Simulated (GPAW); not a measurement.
# Polarising 1T-SbTeI monolayer with a field along the normal

The dipole of the cell at several fields, atoms fixed. What does the strongest field give, and what length does the slope stand for?

How it was computed: GPAW 26.7.0, plane waves (400 eV), PAW setups, PBE, 9×9 mesh, a dipole layer in the vacuum; geometry relaxed without an applied field with GPAW. The cell's area is 16.13 Å², and e/ε0 = 180.95 V Å.

Results, with one row withheld:

| field (V/Å) | dipole (e Å) |
| --- | --- |
| −0.2 | −0.0674 |
| −0.1 | −0.0135 |
| −0.05 | 0.0134 |
| 0.05 | 0.0673 |
| 0.1 | 0.0942 |
| 0.2 | 0.1480 |
| 0.3 | ? |

To predict: What is the dipole at 0.3 V/Å?

**Working.** A line through the 6 points has the slope α = 0.539 e Å per V/Å and the intercept p₀ = 0.0403 e Å (r.m.s. residual 2.7e−05). At 0.3 V/Å it gives p = 0.0403 + 0.539 × 0.3 = 0.2019 e Å; the run gives 0.2018 e Å, so the response stays linear to 0.1 % of the induced part. Dividing by ε0 and the area: α/(ε0 A) = 0.539 × 180.95 / 16.13 = 6.04 Å, against 3.71 Å between the outer nuclei. For a gapped layer this length is t(1 − 1/ε), so it fixes ε only once a thickness t is chosen.

Caveats: This is the electronic response alone; ions that move would add to it in polar layers. No run was spin-polarised, so magnetic states weren't tested. Spin-orbit coupling is left out, which matters for the heavier atoms here. Layers with unlike faces were relaxed with their cell in a fully periodic cell without the dipole layer, so their atoms felt a small spurious field.

Wall times in the study that this comes from, which may hold more runs than are used here (GPAW, PBE, SbTeI, 3 atoms, k-mesh 9×9), all on 1 thread of Arm Neoverse V1, shared host:

| run | cutoff | runs | wall time |
| --- | --- | --- | --- |
| relaxation | 600 eV | 1 | 11 min |
| whole script | 400 eV | 8 | 24 to 73 s each |
